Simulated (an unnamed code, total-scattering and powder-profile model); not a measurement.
# A powder scan of SrMn4

Simulated profile: kinematic lines, pseudo-Voigt shape with a Gaussian part from the instrument and a Lorentzian part 0.9λ/(D cos θ) + 4ε tan θ from the sample; no absorption or asymmetry.

Set-up: Cu Kα1+Kα2 X-rays, λ = 1.5406 Å (Kα1); 10° to 80° in steps of 0.02°; instrument width H² = U tan²θ + V tan θ + W with U = 0.0298, V = -0.0039, W = 0.00788 deg²; strongest peak 100000 counts, Poisson noise, background 2 % of it at low angle. The phase is pure SrMn4. The structure is made up (other elements in a known structure type) and was relaxed with DFT (PBEsol) in that symmetry; it need not be stable. Peaks picked from the smoothed scan:

```tsv
2θ (°)	height	FWHM (°)
17.757	13.1	0.155
24.336	2.3	0.175
32.205	14.8	0.187
35.319	100.0	0.199
35.943	7.7	0.164
37.008	75.8	0.200
46.178	53.4	0.235
49.015	13.4	0.242
49.839	1.8	0.224
51.268	10.5	0.249
59.432	29.6	0.288
59.837	5.5	0.062
65.291	20.0	0.312
67.358	12.2	0.315
71.439	5.9	0.334
76.181	2.9	0.424
78.390	5.0	0.395
79.413	8.5	0.365
```

Picked widths are read at half the prominence, so those of peaks with close neighbours or at the end of the range are artefacts. Each line has a Kα2 partner, which isn't picked apart here.

Q: What cell do the peaks give, and how far can it be trusted?

On tetragonal axes (1/d² = (h² + k²)/a² + l²/c²) the peaks free of neighbours at other d are 17.757° = 002, 24.336° = 101, 32.205° = 110, 35.319° = 103, 35.943° = 004, 37.008° = 112, 46.178° = 200, 49.015° = 114, 51.268° = 105, 65.291° = 116, 67.358° = 220, 71.439° = 215. Least squares on the picked positions gives a = 3.9287 Å, c = 9.9875 Å, r.m.s. 0.0071° in 2θ. The other picked peaks are weak, overlap or lie at the end of the range, and are left out of the fit. Where Kα1 and Kα2 aren't resolved the maximum lies above the Kα1 position, which biases the cell low.

The simulation used a = 3.9294 Å, c = 9.9893 Å in I4/mmm, with crystallites of 100 nm; 24 lines above 0.2 % of the strongest lie in the range and 18 maxima were picked. The fitted edges miss the true ones by up to 0.0019 Å.

All indices obey h+k+l=2n, so the lattice is body-centred (I). The space group sets no further condition on zones or rows. Absences alone leave I4, I-4, I4/m, I422, I4mm, I-4m2, I-42m and I4/mmm; intensities must choose among them.

The run (unnamed code, cell relaxation, PBEsol, spin-polarised, SrMn4, 5 atoms, k-mesh 9×9×9, cutoff 420 eV) took 2.2 min on 4 threads of Arm Neoverse V2, shared host.

[Logs are printed without paths, hosts, clocks, repeated set-up lines and the standing remarks that a program may print on its own settings, such as how far it seeks lower states.]

[A formula made up here can match a known compound.]
